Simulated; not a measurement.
# Li2W in the C11b ordering: lattice stability ahead of a resistivity run, part 2 of 2

The plan: relax Li2W in the C11b ordering, check its phonons, and, if the lattice is stable, compute its Eliashberg function and ρ(T).

DFT PBE, scalar-relativistic, plane waves, PAW.

So far, highest frequency, solved or plainly interpolated (cm⁻¹): step 5 (phonons by linear response: q 2×2×2, k 6×6×6) 445. The relaxed cell has a = 2.592, c = 14.511 Å (conventional setting).

The structure was built from a prototype and need not be the compound's stable phase.

## Step 6: Phonons by linear response: q 3×3×3, k 9×9×9

An imaginary mode on so few k-points may come from the sampling, so the phonons are repeated with another q and k mesh.

input.yaml

```yaml
crystal:
  lattice:
    - [2.59189315, 0.0, 1.2754e-06]
    - [0.0, 2.59189315, 1.2754e-06]
    - [1.2959430048, 1.2959430048, 7.2555490578]
  atoms:
    - { symbol: W, position: [0.0, 0.0, 0.0] }
    - { symbol: Li, position: [0.6580616046, 0.6580616046, 0.6838767909] }
    - { symbol: Li, position: [0.3419383954, 0.3419383954, 0.3161232091] }
kpoints:
  mp_grid: { grid: [9, 9, 9] }
hamiltonian:
  xc: pbe
scf:
  occupations: { method: methfessel_paxton, width: 0.2 }
output:
  eigenvalues: true
phonons:
  method: dfpt
  qmesh: [3, 3, 3]
  temperatures: { t_max: 1000, t_step: 50 }
  qpath:
    path:
      - [[0.0, 0.0, 0.0], [0.5, 0.5, 0.5], [0.5, 0.5, 0.75], [0.5, 0.0, 0.5], [0.0, 0.0, 0.0], [0.0, 0.0, 0.5], [0.48404842, 0.0, 0.74202421]]
      - [[0.51595158, 0.0, 0.25797579], [0.0, 0.0, 0.0]]
      - [[0.5, 0.5, 0.5], [0.51595158, 0.48404842, 0.5]]
      - [[0.48404842, 0.48404842, 0.98404842], [0.0, 0.0, 0.5]]
    npoints: 10
```

Run with:

```console
dft run input.yaml --threads 4 --pin off --max-ram 8192MiB --backend cpu --events-out ev --progress --plain --runs-dir out
```

The job ended after 12 min (4 threads of Arm Neoverse N1, shared host; peak memory 1.4 GiB).

This step gave:

| Property | Result |
| --- | --- |
| share of imaginary modes in the plain interpolation between solved wavevectors | 0.0898 |
| highest frequency, solved or plainly interpolated | 432.9 cm⁻¹ |

Solved on the 3×3×3 mesh alone; all other wavevectors are interpolated. The phonon branches at the labelled points (cm⁻¹):

```csv
point,branch 1,branch 2,branch 3,branch 4,branch 5,branch 6,branch 7,branch 8,branch 9
Γ,0,0,0,191,191,198,198,305,353
halfway,56,60,128,290,292,314,330,337,357
X,-50,158,159,288,301,424,428,429,430
halfway,-49,158,159,287,302,425,427,430,430
P,-49,159,159,286,302,426,426,430,430
halfway,30,72,162,298,301,321,328,423,430
N,-121,63,137,144,166,315,320,421,431
halfway,-82,52,122,164,172,304,319,340,345
Γ,0,0,0,191,191,198,198,305,353
halfway,13,13,34,181,181,207,207,306,347
M,18,18,50,176,176,211,211,308,338
halfway,-80,40,120,161,179,301,306,336,342
S,-121,62,137,144,166,317,318,418,433
jump to S0,-121,62,137,144,166,317,318,418,433
halfway,-84,55,125,165,169,304,326,343,347
Γ,0,0,0,191,191,198,198,305,353
jump to X,-50,158,159,288,301,424,428,429,430
halfway,-50,158,159,288,301,424,428,429,430
R,-49,158,159,288,301,424,427,428,430
jump to G,-49,158,159,288,301,424,427,428,430
halfway,-24,56,128,272,297,319,325,337,351
M,18,18,50,176,176,211,211,308,338
```

Lowest modes at the softest wavevector of the mesh. Modes at q = (0.000, -0.333, 0.333), with each element's share of the kinetic energy (negative means imaginary):

```csv
mode,frequency (cm⁻¹),W %,Li %
1,-102.9,99,1
2,46.6,98,2
3,146.2,99,1
4,151.5,0,100
5,159.0,1,99
6,308.2,1,99
```

Displacements in mode 1 (-102.9 cm⁻¹), the largest set to 1, in the home cell (x, y, z of the real part, then of the imaginary part):
```
W1   1.00  0.00  0.00  0.00  0.00  0.00
Li2  0.16  0.00  0.00  0.27  0.00  0.00
Li3  0.16  0.00  0.00 -0.27  0.00  0.00
```

Displacements in mode 3 (146.2 cm⁻¹), the largest set to 1, in the home cell (x, y, z of the real part, then of the imaginary part):
```
W1   0.00  1.00  0.00  0.00  0.00  0.00
Li2  0.00  0.03  0.31  0.00  0.04 -0.18
Li3  0.00  0.03  0.31  0.00 -0.04  0.18
```

The modes has structure finer than the step of the table below, so its rows give means over 25 cm⁻¹, whole bins alone (the curve runs from -131 to 456 cm⁻¹). Peaks (cm⁻¹: height): Li 186.6: 0.0183, 304.6: 0.0759, 371.0: 0.0199, 422.7: 0.0383; W -42.2: 0.0130, 57.4: 0.0259, 98.0: 0.0102, 120.2: 0.0121, 157.1: 0.0327.

Phonopy on the run's constants, 21x21x9 mesh, Gaussian sigma 4.2 cm⁻¹. Table of modes by wavenumber; means over each step; values in 1/cm⁻¹/cell:

```csv
wavenumber (cm⁻¹),Li,W
-100,2.3e-5,0.00577
-75,5.7e-5,0.00581
-50,9.6e-5,0.00793
-25,1.5e-4,0.00881
0,7.4e-5,0.00284
25,3.1e-4,0.0110
50,4.6e-4,0.0229
75,7.1e-5,0.00713
100,3.2e-5,0.00663
125,4.3e-4,0.0101
150,0.00738,0.0222
175,0.0124,0.00553
200,0.0128,2.4e-4
225,0.0128,1.6e-4
250,0.00954,8.1e-5
275,0.0126,7.2e-5
300,0.0517,5.0e-4
325,0.0326,1.9e-4
350,0.0223,8.0e-5
375,0.0145,1.2e-5
400,0.0201,1.5e-5
425,0.0291,1.3e-5
```

No LO-TO term; unit eigenvectors of the mass-weighted matrix. Modes at Γ, with each element's share of the kinetic energy:

```csv
mode,frequency (cm⁻¹),symmetry,W %,Li %
1,0.0,unnamed,93,7
2,0.0,unnamed,93,7
3,0.0,unnamed,93,7
4,191.0,Eg,0,100
5,191.0,Eg,0,100
6,197.9,Eu,7,93
7,197.9,Eu,7,93
8,304.8,A2u,7,93
9,353.4,A1g,0,100
```

Displacements in mode 5 (191.0 cm⁻¹), the largest set to 1:
```
W1   0.00  0.00  0.00
Li2 -1.00 -0.51  0.00
Li3  1.00  0.51  0.00
```

Displacements in mode 9 (353.4 cm⁻¹), the largest set to 1:
```
W1   0.00  0.00  0.00
Li2  0.00  0.00 -1.00
Li3  0.00  0.00  1.00
```

Among the solved wavevectors the lowest mode, translations apart, is -103 cm⁻¹, imaginary.

## Step 7: Coupling and resistivity: q 3×3×3, k 9×9×9, scattering 12×12×12

Phonons, couplings and the Boltzmann equation in one run.

input.yaml, as its differences from that of step 6:

```diff
@@ -28 +28,4 @@
     npoints: 10
+  electrical_resistivity:
+    mesh: [12, 12, 12]
+    temperatures: [20.0, 50.0, 77.0, 100.0, 150.0, 200.0, 300.0, 400.0, 600.0, 800.0]
```

Wall time 14 min (4 threads); peak memory 1.4 GiB.

The run ended with an error.

The program's message: “electrical resistivity: the mode of lowest frequency at the wavevector [0.0000, -0.5000, 0.2500] is imaginary, -121.09 cm⁻¹ (written negative): the force constants describe an unstable lattice; relax …”

The run stops because a mode is imaginary on the scattering mesh, where no scattering rate is defined; denser k meshes, other smearings and, between solved wavevectors, finer q meshes show whether the instability is real.

## Step 8: Outcome

| Property | Result |
| --- | --- |
| phonon run of the rows without a label of their own | PBE, q 3×3×3, k 9×9×9 |
| softest mode on the q mesh | -103 cm⁻¹ at q = (0, -0.333, 0.333) |
| highest frequency, solved or plainly interpolated | 433 cm⁻¹ |

In words: The lattice is dynamically unstable at this level: a mode at q = (0, -0.333, 0.333) is imaginary, 103i cm⁻¹, so no harmonic coupling constant or resistivity is defined for this structure. These meshes are coarse, and single modes of a metal can move by tens of cm⁻¹ with the k mesh. The coarser mesh found an imaginary mode at another wavevector, which this mesh lacks. Spin–orbit coupling, left out here, matters for W. The structure was built by hand as an ordered model, and its stability against other phases was not tested.

[Logs are printed without paths, hosts, clocks, repeated set-up lines and the standing remarks that a program may print on its own settings, such as how far it seeks lower states.]

[Hosts, paths, dates, database ids (printed as entryN), source tags and the programs' standing remarks are cut or masked in the printed files.]
